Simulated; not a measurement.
## Relaxing random alloy of the zinc-blende GaP-GaAs line, x = 0.75 (64 atoms)

Wanted: the relaxed structure of random alloy of the zinc-blende GaP-GaAs line, x = 0.75 (64 atoms) and its electronic structure.

Method: Kohn-Sham DFT, PBE, PAW (set soft_2), plane waves.

## Step 1: Starting point

The cell holds 64 atoms: 32 Ga, 8 P and 24 As. Its edges and angles: a = 11.380 Å, b = 11.380 Å, c = 11.380 Å, α = 90.0°, β = 90.0°, γ = 90.0°. It derives from GaP (zinc-blende GaP-GaAs) and GaAs, repeated 2×2×2. Zinc-blende GaP-GaAs: 64 atoms, 24 of 32 P sites given to As at random, cell and internal coordinates interpolated linearly between the end members (Vegard's rule); not relaxed, displaced by a Gaussian of 0.02 Å. Lattice constants are starting values near those of PBE.

What the set-up can't give: The host structure and its lattice constant were typed by rule, without a check against the phase diagram. Only the Γ point is sampled in the main run, in a cell whose shortest periodic width is 11 Å.

## Step 2: Single point at the start

The forces at the start show how far the geometry lies from a minimum of this functional.

File input.yaml:

```yaml
crystal:
  lattice:
    - [11.38, 0.0, 0.0]
    - [0.0, 11.38, 0.0]
    - [0.0, 0.0, 11.38]
  atoms:
    - { symbol: Ga, position: [0.00285, 0.99892, 0.99907] }
    - { symbol: P, position: [0.12311, 0.12652, 0.12096] }
    - { symbol: Ga, position: [0.00307, 0.24866, 0.25056] }
    - { symbol: As, position: [0.12456, 0.37757, 0.37138] }
    - { symbol: Ga, position: [0.24943, 0.99933, 0.25199] }
    - { symbol: As, position: [0.37307, 0.1247, 0.37346] }
    - { symbol: Ga, position: [0.25007, 0.25102, 0.99807] }
    - { symbol: P, position: [0.37701, 0.37658, 0.12588] }
    - { symbol: Ga, position: [0.00158, 0.9988, 0.49978] }
    - { symbol: P, position: [0.12336, 0.12453, 0.62593] }
    - { symbol: Ga, position: [0.99878, 0.2493, 0.74879] }
    - { symbol: As, position: [0.12351, 0.37382, 0.87498] }
    - { symbol: Ga, position: [0.24804, 0.00041, 0.75292] }
    - { symbol: P, position: [0.3763, 0.12466, 0.87344] }
    - { symbol: Ga, position: [0.24869, 0.25297, 0.50009] }
    - { symbol: As, position: [0.37388, 0.37534, 0.62869] }
    - { symbol: Ga, position: [0.00021, 0.50108, 0.00053] }
    - { symbol: As, position: [0.12438, 0.62299, 0.12439] }
    - { symbol: Ga, position: [0.99963, 0.75103, 0.25147] }
    - { symbol: P, position: [0.12664, 0.8755, 0.37656] }
    - { symbol: Ga, position: [0.24867, 0.5022, 0.2509] }
    - { symbol: As, position: [0.37448, 0.62586, 0.37487] }
    - { symbol: Ga, position: [0.25199, 0.75267, 0.00384] }
    - { symbol: As, position: [0.37255, 0.87246, 0.12411] }
    - { symbol: Ga, position: [0.00028, 0.50154, 0.50055] }
    - { symbol: As, position: [0.12145, 0.62446, 0.62646] }
    - { symbol: Ga, position: [0.0004, 0.75134, 0.74961] }
    - { symbol: As, position: [0.12465, 0.87533, 0.87572] }
    - { symbol: Ga, position: [0.25035, 0.50021, 0.74882] }
    - { symbol: P, position: [0.37566, 0.62521, 0.87699] }
    - { symbol: Ga, position: [0.25211, 0.75033, 0.49934] }
    - { symbol: As, position: [0.37388, 0.87574, 0.62514] }
    - { symbol: Ga, position: [0.4994, 8.0e-05, 0.99891] }
    - { symbol: As, position: [0.62623, 0.12421, 0.12715] }
    - { symbol: Ga, position: [0.50071, 0.25104, 0.24808] }
    - { symbol: As, position: [0.6253, 0.3763, 0.37332] }
    - { symbol: Ga, position: [0.74953, 6.0e-05, 0.24759] }
    - { symbol: As, position: [0.87555, 0.12649, 0.37349] }
    - { symbol: Ga, position: [0.75062, 0.24769, 0.99993] }
    - { symbol: As, position: [0.87216, 0.37697, 0.12572] }
    - { symbol: Ga, position: [0.49996, 0.99864, 0.50224] }
    - { symbol: As, position: [0.62846, 0.12173, 0.62717] }
    - { symbol: Ga, position: [0.50286, 0.25059, 0.74789] }
    - { symbol: As, position: [0.62652, 0.37468, 0.87394] }
    - { symbol: Ga, position: [0.74784, 0.00097, 0.75139] }
    - { symbol: As, position: [0.8739, 0.12591, 0.87299] }
    - { symbol: Ga, position: [0.75141, 0.25008, 0.49967] }
    - { symbol: As, position: [0.87482, 0.37653, 0.62632] }
    - { symbol: Ga, position: [0.50093, 0.50024, 0.00014] }
    - { symbol: P, position: [0.62609, 0.62541, 0.1262] }
    - { symbol: Ga, position: [0.49945, 0.74572, 0.25183] }
    - { symbol: P, position: [0.62884, 0.87578, 0.37482] }
    - { symbol: Ga, position: [0.74976, 0.49979, 0.25003] }
    - { symbol: As, position: [0.87303, 0.62409, 0.37325] }
    - { symbol: Ga, position: [0.75044, 0.74948, 0.00087] }
    - { symbol: As, position: [0.87469, 0.87673, 0.12538] }
    - { symbol: Ga, position: [0.50385, 0.49667, 0.49886] }
    - { symbol: As, position: [0.62658, 0.62944, 0.62456] }
    - { symbol: Ga, position: [0.50008, 0.7496, 0.75234] }
    - { symbol: As, position: [0.6245, 0.8762, 0.87444] }
    - { symbol: Ga, position: [0.74776, 0.50055, 0.75088] }
    - { symbol: As, position: [0.87727, 0.62481, 0.87392] }
    - { symbol: Ga, position: [0.75099, 0.75042, 0.50049] }
    - { symbol: As, position: [0.87487, 0.87704, 0.62565] }
kpoints:
  mp_grid: { grid: [1, 1, 1] }
hamiltonian:
  xc: pbe
scf:
  occupations: { method: fermi_dirac, width: 0.025 }
output:
  forces: true
```

The run is started by

```bash
$ dft run input.yaml --threads 4 --pin off --max-ram 8192MiB --backend cpu --events-out ev --progress --plain --runs-dir out
```

Numbers of over 12 decimals in the logs are rounded to 6 here.

The program printed:

```text
Engine: dft, aarch64-unknown-linux-gnu
Pseudopotentials: kind: paw
Pseudopotential: Ga, paw, valence charge 13, recommended cutoff 420 eV (normal), Ga.paw
Pseudopotential: P, paw, valence charge 5, recommended cutoff 420 eV (normal), P.paw
Pseudopotential: As, paw, valence charge 15, recommended cutoff 420 eV (normal), As.paw
[... 5 lines on functional and potentials left out ...]
Crystal: 64 atoms, lattice volume = 1473.760 Å³
Basis set: ecut = 420 eV, 28671 PW (Γ), exchange–correlation on 160×160×160 points (8 copies of the dense FFT grid, shifted against one another)
Bands: 472, of which v1, the nominal top of the filled ones, is band 408 counted from 1 (407 counted from 0)
Symmetry: 1 space group operations
Space group: P1 (ITA 1), of the structure as read, at distance tolerance 1.1e-4 Å
k-points: 1
[... 7 lines on functional and potentials left out ...]
Initial density: superposition of atomic densities (neutral atoms: chi_scale 0, normalization atom), corrected by the library's trained network
Initial wavefunctions: pseudopotential atomic-orbital guess
Functional: x = pbe(κ = 0.804, μ = 0.219515), c = pbe(β = 0.066725)
SCF iter   1: F=—  HF=-243666.108359 eV  |F-HF|=—  |Δ(HF+E_count)|=         —  Δρ=1.93e-3  dr2=3.68e-2  ethr=1.77e-3  ⟨swp⟩=7.0  Hψ=1830  notcnv=0  defer=6
preconditioner: auto → Resta (q_TF=auto, 2.472 Å⁻¹)  ε∞=3.9  [insulator: Δε(μ)=0.444 eV  Ē_g=13.750 eV  σ=0.025 eV  W_gap=1.00  n_scr=388 (ndim 8)  ℏωp=23.2 eV  f_vac=0.078  D(μ)=0.03/eV (n_scr^D=0)  ε∞_Penn≈3.9]
SCF iter   2: F=—  HF=-243666.064861 eV  |F-HF|=—  |Δ(HF+E_count)|=   4.35e-2  Δρ=7.71e-4  dr2=7.47e-3  ethr=4.51e-6  ⟨swp⟩=3.0  Hψ=959  notcnv=0  defer=59
SCF iter   3: F=—  HF=-243666.065754 eV  |F-HF|=—  |Δ(HF+E_count)|=   8.93e-4  Δρ=4.83e-4  dr2=1.71e-3  ethr=9.15e-7  ⟨swp⟩=2.0  Hψ=821  notcnv=0  defer=59
SCF iter   4: F=—  HF=-243666.064571 eV  |F-HF|=—  |Δ(HF+E_count)|=   1.18e-3  Δρ=1.52e-4  dr2=2.58e-4  ethr=2.10e-7  ⟨swp⟩=2.0  Hψ=700  notcnv=0  defer=59
SCF iter   5: F=—  HF=-243666.064716 eV  |F-HF|=—  |Δ(HF+E_count)|=   1.45e-4  Δρ=3.72e-5  dr2=2.35e-5  ethr=3.16e-8  ⟨swp⟩=2.0  Hψ=822  notcnv=0  defer=59
SCF iter   6: F=—  HF=-243666.064751 eV  |F-HF|=—  |Δ(HF+E_count)|=   3.51e-5  Δρ=2.67e-5  dr2=7.84e-6  ethr=2.89e-9  ⟨swp⟩=3.0  Hψ=824  notcnv=0  defer=59
SCF iter   7: F=—  HF=-243666.064758 eV  |F-HF|=—  |Δ(HF+E_count)|=   6.45e-6  Δρ=5.95e-6  dr2=6.27e-7  ethr=9.61e-10  ⟨swp⟩=2.0  Hψ=702  notcnv=0  defer=59
SCF iter   8: F=—  HF=-243666.064759 eV  |F-HF|=—  |Δ(HF+E_count)|=   1.21e-6  Δρ=2.45e-6  dr2=1.33e-7  ethr=7.68e-11  ⟨swp⟩=3.0  Hψ=854  notcnv=0  defer=59
SCF iter   9: F=-243666.064759 eV  HF=-243666.064759 eV  |F-HF|=4.95e-9  |Δ(HF+E_count)|=   1.65e-8  Δρ=1.01e-6  dr2=1.04e-8  ethr=1.23e-11  ⟨swp⟩=4.0  Hψ=1580  notcnv=0
SCF 1 converged in 9 iterations: F = -243666.064759 eV  dr2 = 1.04e-8
  greatest PAW one-centre occupation: 0.999 electrons in one spin orbital (limit 2), on the As atom at site 27 (counted from 0), in its partial waves of l = 2
SCF converged after 9 iterations
Free energy (F): -243666.064759 eV
Harris-Foulkes:  -243666.064759 eV  (|F-HF|=4.95e-9)
Internal energy: -243666.064566 eV  (E = F + TS)
E sigma→0 (E₀):  -243666.064662 eV
Entropy (-TS):   -0.000193 eV (-0.003 meV/atom)
Fermi energy:    7.635120 eV
--- Per-component energies (eV) ---
  E_band       = -8376.464750
  E_kinetic    = 6730.809607
  E_local      = -117757.614223  (includes V_loc(G=0)·N_el)
  E_nonlocal   = -2212.652094
  E_hartree    = 58400.499989
  E_xc         = -4584.875875
  E_vxc        = -4220.682715  (∫ρ·V_xc dr)
  E_paw        = -112281.161399  (= ΣΔE_a)
  E_vpaw       = -7717.305681  (= ΣTr[D̂ρ^β])
  E_aug_tail   = -0.003420  (compensation charges beyond the density's cutoff)
  E_ewald      = -71961.067151
  E_smearing   = -0.000193  (= −TS)
  E_closure    = -0.000000  (closes the sum)
  Σ components = -243666.064759   (vs F -243666.064759, Δ=0.00e0)
--- Forces (eV/Å), atoms counted from 1 ---
  atom   1  Ga    -0.14994731     0.57253874     0.29542547
  atom   2  P      0.34530779    -0.17076376     0.35045200
  atom   3  Ga    -0.05853401    -0.10985487    -0.66346968
  atom   4  As     0.04956362    -0.14675167     0.46323641
  atom   5  Ga    -0.75277138     0.03707576    -0.38180378
  atom   6  As     0.28479279     0.18336636     0.27832068
  atom   7  Ga     0.48661719    -0.33790680     0.39688923
  atom   8  P     -0.22440248    -0.04360936    -0.12351126
  atom   9  Ga     0.45131655     0.20126265    -0.01141990
  atom  10  P      0.16483672     0.09697257    -0.09939474
  atom  11  Ga     0.35062870    -0.26061411    -0.30764915
  atom  12  As     0.12816388     0.16848518    -0.10248190
  atom  13  Ga     0.14981643     0.70400720    -0.25737815
  atom  14  P     -0.04272394     0.15676921     0.09862233
[...]
atom  63  Ga    -0.13263218     0.48021608    -0.46573315
  atom  64  As     0.00925429    -0.08710601    -0.00871631
  max |Σ_I F_I| component: 1.99e-6 eV/Å
```

Elapsed: 21 s, on 4 threads of Arm Neoverse V2, shared host; peak memory 2.1 GiB.

The run gave:

```yaml
free_energy: -243666.0648 eV
free_energy_per_atom: -3807.2823 eV/atom
scf_cycles: 9
r_m_s_force_component: 0.3119 eV/Å
longest_force: 1.119 eV/Å
fermi_energy: 7.635 eV
```

The r.m.s. force component of 0.31 eV/Å sets the starting point.

Length of the force by element:

```
element  coordination  atoms  mean length of the force (eV/Å)  spread   least   most
     As           all     24                            0.424   0.178   0.088  0.897
     Ga           all     32                            0.594   0.227  0.0959   1.12
      P           all      8                            0.261   0.128   0.129  0.521
```

## Step 3: Cell and atoms relaxed

The cell is relaxed with the atoms, since the starting lattice needn't suit this functional.

Changes to input.yaml since step 2:

```diff
@@ -15 +15,5 @@
   forces: true
+relax:
+  f_tol: 0.04
+  max_steps: 150
+  cell: {}
```

The program printed:

```text
[...]
Crystal: 64 atoms, lattice volume = 1473.760 Å³
Basis set: ecut = 420 eV, 28671 PW (Γ), exchange–correlation on 160×160×160 points (8 copies of the dense FFT grid, shifted against one another)
Bands: 490, of which v1, the nominal top of the filled ones, is band 408 counted from 1 (407 counted from 0)
Symmetry: 1 space group operations
[...]
k-points: 1
[...]
SCF iter   1: F=—  HF=-243666.106284 eV  |F-HF|=—  |Δ(HF+E_count)|=         —  Δρ=1.93e-3  dr2=3.69e-2  ethr=1.77e-3  ⟨swp⟩=6.0  Hψ=1642  notcnv=0  defer=63
[...]
SCF iter   9: F=-243666.064759 eV  HF=-243666.064759 eV  |F-HF|=5.18e-9  |Δ(HF+E_count)|=   2.36e-8  Δρ=9.25e-7  dr2=8.74e-9  ethr=1.23e-11  ⟨swp⟩=4.0  Hψ=1533  notcnv=0
SCF 1 converged in 9 iterations: F = -243666.064759 eV  dr2 = 8.74e-9
[...]
relax step   1: F+E_penalty+E_count = -243666.06475906 eV  Δ(F+E_penalty+E_count) = +0.000e0 eV  max|allowed force component| = 8.300e-1 eV/Å  Δτ_max = 0.0000 Å  P = +0.095 GPa  Ω = 1473.760 Å³  (9 SCF iters, dr2 threshold 1.00e-7 eV, accepted)
[...]
relax step   2: F+E_penalty+E_count = -243666.89996912 eV  Δ(F+E_penalty+E_count) = -8.352e-1 eV  max|allowed force component| = 2.053e-1 eV/Å  Δτ_max = 0.1027 Å  P = -0.040 GPa  Ω = 1472.735 Å³  energy of the carried Pulay correction = +2.267e-4 eV  (7 SCF iters, dr2 threshold 6.40e-6 eV, accepted)
[...]
relax step   3: F+E_penalty+E_count = -243666.93808436 eV  Δ(F+E_penalty+E_count) = -3.812e-2 eV  max|allowed force component| = 1.217e-2 eV/Å  Δτ_max = 0.0356 Å  P = -0.003 GPa  Ω = 1471.803 Å³  energy of the carried Pulay correction = +4.328e-4 eV  (6 SCF iters, dr2 threshold 2.63e-6 eV, accepted)
[...]
relax step   4: F+E_penalty+E_count = -243666.93808596 eV  Δ(F+E_penalty+E_count) = -1.597e-6 eV  max|allowed force component| = 1.212e-2 eV/Å  Δτ_max = 0.0000 Å  P = -0.003 GPa  Ω = 1471.803 Å³  stress off target by 8.18e-3 GPa  SCF on the basis re-selected at this cell (its energy is not comparable with the rows above)  (6 SCF iters)
basis re-selected at this cell: Δ(F+E_penalty+E_count) = -1.597e-6 eV, ΔP = -0.000 GPa vs the last step (what re-selecting the basis moved, of the pressure what is left beyond the Pulay correction that the steps carried, after the strain that the cell walked since its last selection, [...]
SCF converged after 6 iterations
Free energy (F): -243666.938086 eV
[...]
Internal energy: -243666.937919 eV  (E = F + TS)
E sigma→0 (E₀):  -243666.938002 eV
Entropy (-TS):   -0.000167 eV (-0.003 meV/atom)
Fermi energy:    7.656522 eV
[...]
--- Forces (eV/Å), atoms counted from 1 ---
  atom   1  Ga    -0.00239571    -0.00339159    -0.00157609
  atom   2  P     -0.00216906     0.00446598     0.00490359
  atom   3  Ga     0.00284524    -0.00204961     0.00039828
  atom   4  As    -0.00230750     0.00235400     0.00080544
  atom   5  Ga     0.00128676     0.00705728     0.00176337
  atom   6  As    -0.00180051    -0.00362904     0.00249129
  atom   7  Ga     0.00614898    -0.00490060     0.00157164
  atom   8  P      0.00189005     0.00424805     0.00445611
  atom   9  Ga     0.00281658     0.00254568    -0.01212151
  atom  10  P      0.00796818    -0.00081796    -0.00070746
  atom  11  Ga     0.00258712    -0.00414641    -0.00203028
  atom  12  As    -0.00424874     0.00539888    -0.00101199
  atom  13  Ga    -0.00350753    -0.00126349    -0.00357393
  atom  14  P      0.00082083     0.00738328     0.00137273
[...]
atom  63  Ga    -0.00572156     0.00703692    -0.01102680
  atom  64  As    -0.00003595    -0.00237782    -0.00070339
  max |Σ_I F_I| component: 6.41e-7 eV/Å
--- Stress (GPa, compression-positive) ---
        0.003313      -0.000515       0.005154
       -0.000515      -0.007548       0.000422
        0.005154       0.000422      -0.005168
  P = ⅓ Tr σ = -0.0031 GPa (-0.031 kbar)
--- Relaxed structure (3 steps of the walk, 3 accepted, 1 SCFs on fresh bases) ---
  F+E_penalty+E_count = -243666.93808596 eV   max|allowed force component| = 1.212e-2 eV/Å   (the final SCF, on the basis selected at the relaxed cell)
  cell:  # Å, volume = 1471.8029 Å³
    - [11.374748, -7.880442007821703e-5, -0.000752994]
    - [-7.880442007821703e-5, 11.375848, -9.09020351729118e-5]
    - [-0.000752994, -9.09020351729118e-5, 11.374285]
  atoms:
    - { symbol: Ga, position: [0.00390993, 1.003067, 1.003833] }
    - { symbol: P, position: [0.127561, 0.125002, 0.125032] }
    - { symbol: Ga, position: [0.00335454, 0.246526, 0.246378] }
    - { symbol: As, position: [0.126454, 0.373189, 0.373849] }
[...]
- { symbol: As, position: [0.876194, 0.876230, 0.623122] }
```

Elapsed: 80 s, on 4 threads; peak memory 2.2 GiB; 5.2 min of CPU time.

Step by step:

```
step  energy less that of the first step (eV)  largest force component (eV/Å)  pressure (GPa)  volume (Å³)
   1                                   0.0000                          0.8300            0.09      1473.76
   2                                  -0.8352                          0.2053           -0.04      1472.73
   3                                  -0.8733                          0.0122            0.00      1471.80
  4*                                  -0.8733                          0.0121            0.00      1471.80
```

Relaxation steps marked * repeat the geometry before them on a plane-wave basis chosen anew for their cell, so energy and pressure can jump there.

```
     cell as run  before   after  change
           a (Å)  11.380  11.375  -0.0 %
           b (Å)  11.380  11.376  -0.0 %
           c (Å)  11.380  11.374  -0.1 %
volume (Å³/atom)   23.03   23.00  -0.1 %
```

The atoms that moved most (Å, as changes of fractional coordinates times the final cell):

```
atom      dx      dy      dz  length
Ga43  -0.076  -0.040   0.072   0.112
Ga21   0.061  -0.064  -0.049   0.102
Ga51   0.074   0.060  -0.028   0.099
Ga23   0.024  -0.054  -0.074   0.095
Ga13   0.030   0.076  -0.031   0.087
 Ga7   0.040  -0.042   0.061   0.084
Ga15  -0.015  -0.070   0.040   0.082
Ga41   0.029  -0.026  -0.072   0.082
```

The relaxation changed the energy by -13.6 meV/atom, and atoms moved by 0.058 Å r.m.s., 0.11 Å at most.

## Step 4: Distances and neighbours after relaxation

Bonds before and after, by the cutoffs listed below:

```
 pair  bonds before  bonds after  mean before (Å)  mean after (Å)  spread before (Å)  spread after (Å)
Ga-As            96           96            2.464           2.481              0.028             0.007
 Ga-P            32           32            2.465           2.410              0.023             0.008
```

Density 4.83 g/cm³, 23.00 Å³ an atom.

g(r), total and by pair (bins of 0.2 Å):

```
r (Å)  total  Ga-Ga  Ga-As   Ga-P  As-As   As-P   P-P
 2.30   0.10   0.00   0.00   0.81   0.00   0.00  0.00
 2.50   5.95   0.00  11.95  11.65   0.00   0.00  0.00
 2.70   0.00   0.00   0.00   0.00   0.00   0.00  0.00
 2.90   0.00   0.00   0.00   0.00   0.00   0.00  0.00
 3.10   0.00   0.00   0.00   0.00   0.00   0.00  0.00
 3.30   0.00   0.00   0.00   0.00   0.00   0.00  0.00
 3.50   0.00   0.00   0.00   0.00   0.00   0.00  0.00
 3.70   0.00   0.00   0.00   0.00   0.00   0.00  0.00
 3.90   1.55   3.68   0.00   0.00   1.16   4.05  5.80
 4.10   5.25   9.90   0.00   0.00  12.10  10.35  5.65
 4.30   0.00   0.00   0.00   0.00   0.00   0.00  0.00
 4.50   0.00   0.00   0.00   0.00   0.00   0.00  0.00
 4.70   4.78   0.00   9.64   9.37   0.00   0.00  0.00
 4.90   0.16   0.00   0.26   0.49   0.00   0.00  0.00
 5.10   0.00   0.00   0.00   0.00   0.00   0.00  0.00
 5.30   0.00   0.00   0.00   0.00   0.00   0.00  0.00
 5.50   0.03   0.11   0.00   0.00   0.00   0.00  0.00
 5.70   1.67   3.29   0.00   0.00   3.40   3.40  3.40
 5.90   0.00   0.00   0.00   0.00   0.00   0.00  0.00
 6.10   1.21   0.00   2.24   2.96   0.00   0.00  0.00
 6.30   1.65   0.00   3.47   2.77   0.00   0.00  0.00
 6.50   0.00   0.00   0.00   0.00   0.00   0.00  0.00
 6.70   0.00   0.00   0.00   0.00   0.00   0.00  0.00
 6.90   3.71   6.74   0.00   0.00   8.25   7.90  9.05
 7.10   0.81   2.34   0.00   0.00   0.91   0.93  0.74
 7.30   1.70   0.00   3.34   3.55   0.00   0.00  0.00
 7.50   0.99   0.00   2.03   1.81   0.00   0.00  0.00
 7.70   0.00   0.00   0.00   0.00   0.00   0.00  0.00
```

Bonds by pair of elements; cutoffs follow the first minimum of g(r), held within bounds set by covalent radii, and pairs that aren't listed don't count as bonded:

```
pair A-B  cutoff (Å)  bonds  mean length (Å)  spread (Å)  shortest (Å)  B about A  A about B
   Ga-As        2.88     96             2.48       0.007          2.46          3          4
    Ga-P        2.83     32             2.41       0.008          2.40          1          4
```

How many atoms have how many bonded neighbours:

```
element  mean   4
     As     4  24
     Ga     4  32
      P     4   8
```

Bond angles, per cent of each kind in bins of 5°:

```
angle (°)  Ga-As-Ga  As-Ga-As  As-Ga-P  Ga-P-Ga  P-Ga-P
  105–110      66.7      91.5     34.2     60.4     0.0
  110–115      33.3       8.5     65.8     39.6   100.0
```

Bond angles (no mean is given where the spread exceeds 20°):

```
   angle  count  mean (°)  spread (°)
Ga-As-Ga    144       110         0.9
As-Ga-As    106       109         0.9
 As-Ga-P     76       110           1
 Ga-P-Ga     48       110         0.9
  P-Ga-P     10       111         0.8
```

Rings of the network by King's shortest-path rule, up to 12 atoms, one path for each pair of neighbours; H, halogens, alkali and alkaline-earth atoms are left out, and the last column divides by all other atoms, bonded or not:

```
ring size (atoms)  rings  per network atom
                6    126              1.97
```

For some of the pairs, g(r) has its first main peak near 4.02 Å (Ga-Ga), 2.48 Å (Ga-As), 2.42 Å (Ga-P), 4.03 Å (As-As), 4.01 Å (As-P) and 4.00 Å (P-P). With the cutoffs above, all As atoms have 4, all Ga atoms have 4 and all P atoms have 4 bonded neighbours. The Ga-As-Ga angle averages 110° with a spread of 0.9°. All rings counted have 6 atoms.

(Continued in part 2 of 3.)

[Logs are printed without paths, hosts, clocks, repeated set-up lines and the standing remarks that a program may print on its own settings, such as how far it seeks lower states.]

[Hosts, paths, dates, database ids (printed as entryN), source tags and the programs' standing remarks are cut or masked in the printed files.]
